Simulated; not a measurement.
**Decaying states in the gap of MgCdSeS**

Aim: relax a made-up compound, MgCdSeS, and see how good a tunnel barrier it would be. It is built by putting Cd for part of the Mg in the Mg2SeS structure of space group P-4m2, with the volume rescaled by atomic radii. The parent structure comes from the Materials Project.

Method: LDA DFT, plane waves, PAW files, in the first sound run; inputs show where later runs differ.

The structure was built from a prototype and need not be the compound's stable phase.

## (1) Starting point

Symmetry: Pmm2, No. 25, orthorhombic system. The conventional cell has a = 4.121 Å, b = 4.121 Å, c = 5.819 Å, α = 90.00°, β = 90.00°, γ = 90.00°. Nearest to Cd lie 2 S at 2.48 Å and 2 Se at 2.56 Å. Nearest to Mg lie 2 S at 2.48 Å and 2 Se at 2.56 Å. Nearest to Se lie 2 Mg at 2.56 Å and 2 Cd at 2.56 Å. Nearest to S lie 2 Cd at 2.48 Å and 2 Mg at 2.48 Å. It derives from Mg2SeS. Cd for part of the Mg in the Mg2SeS structure of space group P-4m2. Farther neighbours and most contacts between anions are not listed.

As a file:

```cif
data_structure
_symmetry_space_group_name_H-M 'P 1'
_symmetry_Int_Tables_number 1
_cell_length_a 4.1208
_cell_length_b 4.1208
_cell_length_c 5.8192
_cell_angle_alpha 90.000
_cell_angle_beta 90.000
_cell_angle_gamma 90.000
_cell_volume 98.82
loop_
_atom_site_label
_atom_site_type_symbol
_atom_site_fract_x
_atom_site_fract_y
_atom_site_fract_z
_atom_site_occupancy
Cd1 Cd 0.50000 0.00000 0.73757 1
Mg2 Mg 0.00000 0.50000 0.26243 1
Se3 Se 0.50000 0.50000 0.00000 1
S4 S 0.00000 0.00000 0.50000 1
```

## (2) Cell and atoms at rest

The substituted atoms don't fit the parent's cell, so cell and atoms relax together. A small smearing keeps the run stable in case the gap closes on the way.

input.yaml

```yaml
crystal:
  lattice:
    - [4.1208344066, 0.0, 0.0]
    - [0.0, 4.1208344066, 0.0]
    - [0.0, 0.0, 5.8191562776]
  atoms:
    - { symbol: Cd, position: [0.5, 0.0, 0.737569] }
    - { symbol: Mg, position: [0.0, 0.5, 0.262431] }
    - { symbol: Se, position: [0.5, 0.5, 0.0] }
    - { symbol: S, position: [0.0, 0.0, 0.5] }
kpoints:
  mp_grid: { grid: [6, 6, 4] }
scf:
  occupations: { method: gaussian, width: 0.03 }
hamiltonian:
  xc: lda
output:
  forces: true
  stress: true
relax:
  f_tol: 0.02
  max_steps: 60
  cell: {}
```

Started as:

```console
dft run input.yaml --threads 2 --pin off --max-ram 4096MiB --backend cpu --events-out ev --progress --plain --runs-dir out
```

Numbers of over 12 decimals in the logs are rounded to 6 here.

Output:

```text
Engine: dft, aarch64-unknown-linux-gnu
Pseudopotentials: kind: paw
Pseudopotential: Cd, paw, valence charge 20, recommended cutoff 420 eV (normal), Cd.paw
Pseudopotential: Mg, paw, valence charge 10, recommended cutoff 420 eV (normal), Mg.paw
Pseudopotential: Se, paw, valence charge 16, recommended cutoff 420 eV (normal), Se.paw
Pseudopotential: S, paw, valence charge 6, recommended cutoff 420 eV (normal), S.paw
Functional definition: SPW92
  exchange = slater_x
  correlation = pw_c
Crystal: 4 atoms, lattice volume = 98.817 Å³
Basis set: ecut = 420 eV, 1923 PW (Γ)
Bands: 32, of which v1, the nominal top of the filled ones, is band 26 counted from 1 (25 counted from 0)
Symmetry: 4 space group operations
Space group: Pmm2 (ITA 25), of the structure as read, at distance tolerance 4.6e-5 Å
k-points: 48 of 144 (time reversal used)
Non-local potential: Cd, projectors of the file, l = 0: 3, l = 1: 2, l = 2: 2, l = 3: 1
Non-local potential: Mg, projectors of the file, l = 0: 3, l = 1: 2, l = 2: 1
Non-local potential: Se, projectors of the file, l = 0: 2, l = 1: 2, l = 2: 3, l = 3: 1
Non-local potential: S, projectors of the file, l = 0: 2, l = 1: 2, l = 2: 2
PAW form: soft (Blöchl's): semilocal exchange-correlation on the pseudo side does not see the compensation charge
PAW frozen core: Cd, regenerated for the run's functional, and the local potential with it (the file was generated under x = pbe(κ = 0.804, μ = 0.219515), c = pbe(β = 0.066725))
PAW frozen core: Mg, regenerated for the run's functional, and the local potential with it (the file was generated under x = pbe(κ = 0.804, μ = 0.219515), c = pbe(β = 0.066725))
PAW frozen core: Se, regenerated for the run's functional, and the local potential with it (the file was generated under x = pbe(κ = 0.804, μ = 0.219515), c = pbe(β = 0.066725))
PAW frozen core: S, regenerated for the run's functional, and the local potential with it (the file was generated under x = pbe(κ = 0.804, μ = 0.219515), c = pbe(β = 0.066725))
PAW one-centre angular grid: Cd, 590 points (default); XC on 64 Gauss nodes
PAW one-centre angular grid: Mg, 110 points (default); XC on 64 Gauss nodes
PAW one-centre angular grid: Se, 590 points (default); XC on 64 Gauss nodes
PAW one-centre angular grid: S, 110 points (default); XC on 64 Gauss nodes
Initial density: superposition of atomic densities (neutral atoms: chi_scale 0, normalization atom), corrected by the library's trained network
Initial wavefunctions: pseudopotential atomic-orbital guess
Functional: x = slater, c = lda
SCF iter   1: F=—  HF=-16276.069397 eV  |F-HF|=—  |Δ(HF+E_count)|=         —  Δρ=6.90e-3  dr2=3.91e-2  ethr=1.77e-3  ⟨swp⟩=6.4  Hψ=6377  notcnv=0
preconditioner: auto → Resta (q_TF=auto, 2.451 Å⁻¹)  ε∞=3.9  [insulator: Δε(μ)=1.511 eV  Ē_g=11.194 eV  σ=0.030 eV  W_gap=1.00  n_scr=28 (ndim 8)  ℏωp=19.0 eV  f_vac=0.120  D(μ)=0.00/eV (n_scr^D=0)  ε∞_Penn≈3.9]
SCF iter   2: F=—  HF=-16276.056647 eV  |F-HF|=—  |Δ(HF+E_count)|=   1.28e-2  Δρ=2.87e-3  dr2=7.15e-3  ethr=7.53e-5  ⟨swp⟩=2.1  Hψ=2889  notcnv=0  defer=87
SCF iter   3: F=—  HF=-16276.054612 eV  |F-HF|=—  |Δ(HF+E_count)|=   2.03e-3  Δρ=8.65e-4  dr2=6.29e-4  ethr=1.38e-5  ⟨swp⟩=2.0  Hψ=1809  notcnv=0  defer=87
SCF iter   4: F=—  HF=-16276.054513 eV  |F-HF|=—  |Δ(HF+E_count)|=   9.95e-5  Δρ=2.24e-4  dr2=4.95e-5  ethr=1.21e-6  ⟨swp⟩=2.0  Hψ=1708  notcnv=0  defer=87
SCF iter   5: F=—  HF=-16276.054498 eV  |F-HF|=—  |Δ(HF+E_count)|=   1.47e-5  Δρ=6.28e-5  dr2=4.21e-6  ethr=9.52e-8  ⟨swp⟩=2.0  Hψ=2521  notcnv=0  defer=87
SCF iter   6: F=—  HF=-16276.054500 eV  |F-HF|=—  |Δ(HF+E_count)|=   2.06e-6  Δρ=1.26e-5  dr2=2.44e-7  ethr=8.10e-9  ⟨swp⟩=2.0  Hψ=1697  notcnv=0  defer=87
SCF iter   7: F=-16276.054500 eV  HF=-16276.054500 eV  |F-HF|=1.11e-8  |Δ(HF+E_count)|=   1.25e-7  Δρ=3.44e-6  dr2=1.58e-8  ethr=1.92e-10  ⟨swp⟩=4.0  Hψ=5205  notcnv=0
SCF 1 converged in 7 iterations: F = -16276.054500 eV  dr2 = 1.58e-8
  greatest PAW one-centre occupation: 1.000 electrons in one spin orbital (limit 2), on the Cd atom at site 0 (counted from 0), in its partial waves of l = 0
relax step   1: F+E_penalty+E_count = -16276.05450005 eV  Δ(F+E_penalty+E_count) = +0.000e0 eV  max|allowed force component| = 5.268e-1 eV/Å  Δτ_max = 0.0000 Å  P = -0.309 GPa  Ω = 98.817 Å³  (7 SCF iters, dr2 threshold 1.00e-7 eV, accepted)
Crystal: 4 atoms, lattice volume = 98.329 Å³
Initial density: handed on by an earlier stage of this run
Initial wavefunctions: those handed on with the density
iter 1 solved again at ethr=1.76e-5 eV; its pass at ethr=3.10e-3 eV (dr2=9.14e-3 eV) is discarded
SCF iter   1: F=—  HF=-16276.086386 eV  |F-HF|=—  |Δ(HF+E_count)|=         —  Δρ=3.93e-3  dr2=9.18e-3  ethr=1.76e-5  ⟨swp⟩=2.0  Hψ=7063  notcnv=0
preconditioner: auto → Resta (q_TF=auto, 2.453 Å⁻¹)  ε∞=3.9  [insulator: Δε(μ)=1.534 eV  Ē_g=11.243 eV  σ=0.030 eV  W_gap=1.00  n_scr=28 (ndim 8)  ℏωp=19.1 eV  f_vac=0.103  D(μ)=0.00/eV (n_scr^D=0)  ε∞_Penn≈3.9]
SCF iter   2: F=—  HF=-16276.083115 eV  |F-HF|=—  |Δ(HF+E_count)|=   3.27e-3  Δρ=1.79e-3  dr2=1.92e-3  ethr=1.76e-5  ⟨swp⟩=2.3  Hψ=2368  notcnv=0
SCF iter   3: F=—  HF=-16276.082494 eV  |F-HF|=—  |Δ(HF+E_count)|=   6.21e-4  Δρ=2.47e-4  dr2=6.26e-5  ethr=3.70e-6  ⟨swp⟩=2.0  Hψ=2826  notcnv=0
SCF iter   4: F=—  HF=-16276.082513 eV  |F-HF|=—  |Δ(HF+E_count)|=   1.88e-5  Δρ=1.27e-4  dr2=1.15e-5  ethr=1.20e-7  ⟨swp⟩=2.0  Hψ=2688  notcnv=0
SCF iter   5: F=—  HF=-16276.082510 eV  |F-HF|=—  |Δ(HF+E_count)|=   3.19e-6  Δρ=2.33e-5  dr2=6.44e-7  ethr=2.21e-8  ⟨swp⟩=2.0  Hψ=2681  notcnv=0
SCF iter   6: F=-16276.082510 eV  HF=-16276.082510 eV  |F-HF|=3.89e-8  |Δ(HF+E_count)|=   4.96e-8  Δρ=7.92e-6  dr2=6.12e-8  ethr=7.69e-10  ⟨swp⟩=4.0  Hψ=5360  notcnv=0
SCF 2 converged in 6 iterations: F = -16276.082510 eV  dr2 = 6.12e-8
  greatest PAW one-centre occupation: 1.000 electrons in one spin orbital (limit 2), on the Mg atom at site 1 (counted from 0), in its partial waves of l = 1
relax step   2: F+E_penalty+E_count = -16276.08250981 eV  Δ(F+E_penalty+E_count) = -2.801e-2 eV  max|allowed force component| = 1.153e-1 eV/Å  Δτ_max = 0.0617 Å  P = -0.360 GPa  Ω = 98.329 Å³  energy of the carried Pulay correction = +4.954e-5 eV  (6 SCF iters, dr2 threshold 4.00e-7 eV, accepted)
Crystal: 4 atoms, lattice volume = 97.809 Å³
Basis set: ecut = 420 eV, 1915 PW (Γ)
iter 1 solved again at ethr=5.78e-7 eV; its pass at ethr=3.10e-3 eV (dr2=3.01e-4 eV) is discarded
SCF iter   1: F=—  HF=-16276.084556 eV  |F-HF|=—  |Δ(HF+E_count)|=         —  Δρ=5.12e-4  dr2=2.75e-4  ethr=5.78e-7  ⟨swp⟩=2.1  Hψ=7416  notcnv=0
preconditioner: auto → Resta (q_TF=auto, 2.456 Å⁻¹)  ε∞=3.9  [insulator: Δε(μ)=1.555 eV  Ē_g=11.265 eV  σ=0.030 eV  W_gap=1.00  n_scr=28 (ndim 8)  ℏωp=19.1 eV  f_vac=0.101  D(μ)=0.00/eV (n_scr^D=0)  ε∞_Penn≈3.9]
SCF iter   2: F=—  HF=-16276.084478 eV  |F-HF|=—  |Δ(HF+E_count)|=   7.80e-5  Δρ=2.35e-4  dr2=5.32e-5  ethr=5.30e-7  ⟨swp⟩=2.0  Hψ=1746  notcnv=0
SCF iter   3: F=—  HF=-16276.084462 eV  |F-HF|=—  |Δ(HF+E_count)|=   1.51e-5  Δρ=5.63e-5  dr2=4.27e-6  ethr=1.02e-7  ⟨swp⟩=2.1  Hψ=2535  notcnv=0
SCF iter   4: F=—  HF=-16276.084462 eV  |F-HF|=—  |Δ(HF+E_count)|=   3.55e-7  Δρ=1.98e-5  dr2=4.40e-7  ethr=8.21e-9  ⟨swp⟩=2.0  Hψ=2544  notcnv=0
SCF iter   5: F=-16276.084462 eV  HF=-16276.084462 eV  |F-HF|=7.02e-9  |Δ(HF+E_count)|=   1.56e-7  Δρ=6.33e-6  dr2=3.78e-8  ethr=7.69e-10  ⟨swp⟩=4.0  Hψ=5264  notcnv=0
SCF 3 converged in 5 iterations: F = -16276.084462 eV  dr2 = 3.78e-8
relax step   3: F+E_penalty+E_count = -16276.08446198 eV  Δ(F+E_penalty+E_count) = -1.952e-3 eV  max|allowed force component| = 2.879e-2 eV/Å  Δτ_max = 0.0059 Å  P = -0.040 GPa  Ω = 97.809 Å³  energy of the carried Pulay correction = +1.025e-4 eV  (5 SCF iters, dr2 threshold 4.00e-7 eV, accepted)
[...]
relax step   4: F+E_penalty+E_count = -16276.08473473 eV  Δ(F+E_penalty+E_count) = -2.728e-4 eV  max|allowed force component| = 7.718e-3 eV/Å  Δτ_max = 0.0028 Å  P = +0.030 GPa  Ω = 97.692 Å³  energy of the carried Pulay correction = +1.146e-4 eV  (5 SCF iters, dr2 threshold 5.18e-8 eV, accepted)
Initial wavefunctions: pseudopotential atomic-orbital guess (no wavefunctions were taken with the density)
iter 1 solved again at ethr=9.55e-8 eV; its pass at ethr=3.10e-3 eV (dr2=4.96e-5 eV) is discarded
SCF iter   1: F=—  HF=-16276.084604 eV  |F-HF|=—  |Δ(HF+E_count)|=         —  Δρ=1.33e-5  dr2=3.60e-8  ethr=9.55e-8  ⟨swp⟩=3.0  Hψ=10248  notcnv=0
preconditioner: auto → Resta (q_TF=auto, 2.456 Å⁻¹)  ε∞=3.9  [insulator: Δε(μ)=1.565 eV  Ē_g=11.271 eV  σ=0.030 eV  W_gap=1.00  n_scr=28 (ndim 8)  ℏωp=19.2 eV  f_vac=0.102  D(μ)=0.00/eV (n_scr^D=0)  ε∞_Penn≈3.9]
SCF iter   2: F=—  HF=-16276.084624 eV  |F-HF|=—  |Δ(HF+E_count)|=   1.91e-5  Δρ=6.51e-6  dr2=1.09e-8  ethr=6.92e-11  ⟨swp⟩=2.4  Hψ=2811  notcnv=0
SCF iter   3: F=—  HF=-16276.084624 eV  |F-HF|=—  |Δ(HF+E_count)|=   3.11e-9  Δρ=1.69e-6  dr2=1.25e-9  ethr=2.10e-11  ⟨swp⟩=2.1  Hψ=2689  notcnv=0
SCF iter   4: F=—  HF=-16276.084624 eV  |F-HF|=—  |Δ(HF+E_count)|=  3.24e-10  Δρ=2.81e-7  dr2=1.29e-10  ethr=2.41e-12  ⟨swp⟩=2.1  Hψ=2776  notcnv=0
SCF iter   5: F=-16276.084624 eV  HF=-16276.084624 eV  |F-HF|=1.09e-11  |Δ(HF+E_count)|=  3.46e-11  Δρ=7.76e-8  dr2=8.51e-12  ethr=1.00e-12  ⟨swp⟩=4.2  Hψ=4948  notcnv=0
SCF 5 converged in 5 iterations: F = -16276.084624 eV  dr2 = 8.51e-12
relax step   5: F+E_penalty+E_count = -16276.08462360 eV  Δ(F+E_penalty+E_count) = +1.111e-4 eV  max|allowed force component| = 7.715e-3 eV/Å  Δτ_max = 0.0000 Å  P = +0.030 GPa  Ω = 97.692 Å³  stress off target by 4.93e-2 GPa  SCF on the basis re-selected at this cell (its energy is not comparable with the rows above)  (5 SCF iters)
basis re-selected at this cell: Δ(F+E_penalty+E_count) = +1.111e-4 eV, ΔP = +0.000 GPa vs the last step (what re-selecting the basis moved, of the pressure what is left beyond the Pulay correction that the steps carried, after the strain that the cell walked since its last selection, with what the two solves' SCF thresholds leave and, on support functions, any second-order correction that the steps lacked; it is no m [...]
SCF converged after 5 iterations
Free energy (F): -16276.084624 eV
Harris-Foulkes:  -16276.084624 eV  (|F-HF|=1.09e-11)
Internal energy: -16276.084624 eV  (E = F + TS)
E sigma→0 (E₀):  -16276.084624 eV
Fermi energy:    6.650876 eV
--- Per-component energies (eV) ---
  E_band       = -1273.179558
  E_kinetic    = 810.279182
  E_local      = -8565.166017  (includes V_loc(G=0)·N_el)
  E_nonlocal   = -423.281012
  E_hartree    = 3856.313492
  E_xc         = -405.494548
  E_vxc        = -446.808520  (∫ρ·V_xc dr)
  E_paw        = -6613.920214  (= ΣΔE_a)
  E_vpaw       = -360.829538  (= ΣTr[D̂ρ^β])
  E_aug_tail   = -0.000577  (compensation charges beyond the density's cutoff)
  E_ewald      = -4938.102538
  E_core_change = 3.287608  (= ΣΔE_core)
  E_smearing   = -0.000000  (= −TS)
  E_closure    = -0.000000  (closes the sum)
  Σ components = -16276.084624   (vs F -16276.084624, Δ=0.00e0)
--- Forces (eV/Å), atoms counted from 1 ---
  atom   1  Cd     0.00000000     0.00000000     0.00482836
  atom   2  Mg    -0.00000000     0.00000000     0.00228044
  atom   3  Se    -0.00000000     0.00000000     0.00060263
  atom   4  S      0.00000000     0.00000000    -0.00771575
  max |Σ_I F_I| component: 4.32e-6 eV/Å
--- Stress (GPa, compression-positive) ---
        0.047070       0.000000      -0.000000
        0.000000       0.049276       0.000000
       -0.000000       0.000000      -0.006424
  P = ⅓ Tr σ = 0.0300 GPa (0.300 kbar)
--- Relaxed structure (4 steps of the walk, 4 accepted, 1 SCFs on fresh bases) ---
  F+E_penalty+E_count = -16276.08462360 eV   max|allowed force component| = 7.715e-3 eV/Å   (the final SCF, on the basis selected at the relaxed cell)
  cell:  # Å, volume = 97.6916 Å³
    - [4.121370, 0.0, 0.0]
    - [0.0, 4.114466, 0.0]
    - [0.0, 0.0, 5.761057]
  atoms:
    - { symbol: Cd, position: [0.5, 0.0, 0.737345] }
    - { symbol: Mg, position: [0.0, 0.5, 0.263617] }
    - { symbol: Se, position: [0.5, 0.5, 0.00923671] }
    - { symbol: S, position: [0.0, 0.0, 0.489801] }
```

Wall time 22 s (2 threads of Arm Neoverse V2, shared host); peak memory 0.42 GiB.

Step by step:

```
step  energy less that of the first step (eV)  largest force component (eV/Å)  pressure (GPa)  volume (Å³)
   1                                   0.0000                          0.5268           -0.31        98.82
   2                                  -0.0280                          0.1153           -0.36        98.33
   3                                  -0.0300                          0.0288           -0.04        97.81
   4                                  -0.0302                          0.0077            0.03        97.69
  5*                                  -0.0301                          0.0077            0.03        97.69
```

Relaxation steps marked * repeat the geometry before them on a plane-wave basis chosen anew for their cell, so energy and pressure can jump there.

Forces are held to the 4 operations that the run works with; a distortion that breaks them can't arise in this run.

```csv
"conventional cell, symmetrised",before,after,change
a (Å),4.121,4.114,-0.2 %
b (Å),4.121,4.121,+0.0 %
c (Å),5.819,5.761,-1.0 %
volume (Å³/atom),24.70,24.42,-1.1 %
```

The atoms that moved most (Å, as changes of fractional coordinates times the final cell):

| atom | dx | dy | dz | length |
| --- | --- | --- | --- | --- |
| S4 | 0.000 | 0.000 | -0.059 | 0.059 |
| Se3 | 0.000 | 0.000 | 0.053 | 0.053 |
| Mg2 | 0.000 | 0.000 | 0.007 | 0.007 |

Final coordinates:

```cif
data_structure
_symmetry_space_group_name_H-M 'P 1'
_symmetry_Int_Tables_number 1
_cell_length_a 4.1214
_cell_length_b 4.1145
_cell_length_c 5.7611
_cell_angle_alpha 90.000
_cell_angle_beta 90.000
_cell_angle_gamma 90.000
_cell_volume 97.69
loop_
_atom_site_label
_atom_site_type_symbol
_atom_site_fract_x
_atom_site_fract_y
_atom_site_fract_z
_atom_site_occupancy
Cd1 Cd 0.50000 0.00000 0.73735 1
Mg2 Mg 0.00000 0.50000 0.26362 1
Se3 Se 0.50000 0.50000 0.00924 1
S4 S 0.00000 0.00000 0.48980 1
```

Numbers from this step:

```
free energy  : -16276.0846 eV
Fermi energy : 6.651 eV
pressure     : 0.02997 GPa
```

The largest force component on a free atom ends at 0.0077 eV/Å.

## (3) The bulk crystal and its band edges

The energy window and the wavevectors of the next steps follow from the band edges, so these are searched first, off the mesh as well.

input.yaml

```yaml
crystal:
  lattice:
    - [4.1213700177, 0.0, 0.0]
    - [0.0, 4.1144657891, 0.0]
    - [0.0, 0.0, 5.7610570826]
  atoms:
    - { symbol: Cd, position: [0.5, 0.0, 0.7373451837] }
    - { symbol: Mg, position: [0.0, 0.5, 0.2636168009] }
    - { symbol: Se, position: [0.5, 0.5, 0.0092367149] }
    - { symbol: S, position: [0.0, 0.0, 0.4898013005] }
kpoints:
  mp_grid: { grid: [6, 6, 4] }
  band_path: { path: [VBM, CBM], npoints: 30 }
scf:
  occupations: { method: fixed }
hamiltonian:
  xc: lda
output:
  eigenvalues: true
  write_potential: true
  write_density: true
  volumetric_format: npy
```

Output:

```text
[...]
Crystal: 4 atoms, lattice volume = 97.692 Å³
Basis set: ecut = 420 eV, 1907 PW (Γ)
Bands: 32, of which v1, the nominal top of the filled ones, is band 26 counted from 1 (25 counted from 0)
Symmetry: 4 space group operations
[...]
k-points: 48 of 144 (time reversal used)
[...]
SCF iter   1: F=—  HF=-16276.099492 eV  |F-HF|=—  |Δ(HF+E_count)|=         —  Δρ=6.96e-3  dr2=3.90e-2  ethr=1.77e-3  ⟨swp⟩=5.0  Hψ=5208  notcnv=0  defer=187
[...]
SCF iter   7: F=-16276.084624 eV  HF=-16276.084624 eV  |F-HF|=4.56e-8  |Δ(HF+E_count)|=   1.00e-7  Δρ=4.55e-6  dr2=2.82e-8  ethr=1.92e-10  ⟨swp⟩=8.3  Hψ=6524  notcnv=0
SCF 1 converged in 7 iterations: F = -16276.084624 eV  dr2 = 2.82e-8
[...]
NSCF: frozen V_eff on 64 k-points
[...]
SCF converged after 7 iterations
Free energy (F): -16276.084624 eV
[...]
Internal energy: -16276.084624 eV  (E = F + TS)
E sigma→0 (E₀):  -16276.084624 eV
Fermi energy:    5.868328 eV
[...]
--- Band table (eV; the first three rows and the last of 48) ---
  k-point 0: bands = [... 22 lower, 4.1138, 5.6381, 5.7714, 5.8683, 7.4335, 9.1470, 10.2495, 12.4807, ... 2 higher]
  k-point 1: bands = [... 22 lower, 4.3025, 4.7943, 5.4884, 5.6496, 8.4986, 9.4926, 10.4339, 11.8453, ... 2 higher]
  k-point 2: bands = [... 22 lower, 4.2324, 4.6660, 5.0367, 5.3935, 9.7317, 9.9020, 10.5498, 11.0744, ... 2 higher]
  k-point 47: bands = [... 22 lower, 3.2999, 3.6823, 3.8015, 3.8284, 11.0076, 11.0151, 11.4770, 12.7799, ... 2 higher]
```

Run time: 22 s. Hardware: 2 threads; peak memory 0.4 GiB; 42 s of CPU time.

This step gave:

```
Fermi energy        : 5.868 eV
gap on the k-mesh   : 1.565 eV
gap on path         : 1.565 eV, by band count; negative where bands overlap
direct gap on path  : 1.565 eV
edge places on path : 0, 0 1/A along the path
```

Levels at VBM (eV): -7.59, -7.55, -7.40, -7.27, -7.22, -3.79, -1.95, -1.75, -0.23, -0.10, 0.00, 1.57, 3.28, 4.38, 6.61, 6.63, 6.67.

The searched edges give 1.57 eV, as on the mesh.

(Part 1 of 3 ends here.)

[Logs are printed without paths, hosts, clocks, repeated set-up lines and the standing remarks that a program may print on its own settings, such as how far it seeks lower states.]

[Hosts, paths, dates, database ids (printed as entryN), source tags and the programs' standing remarks are cut or masked in the printed files.]
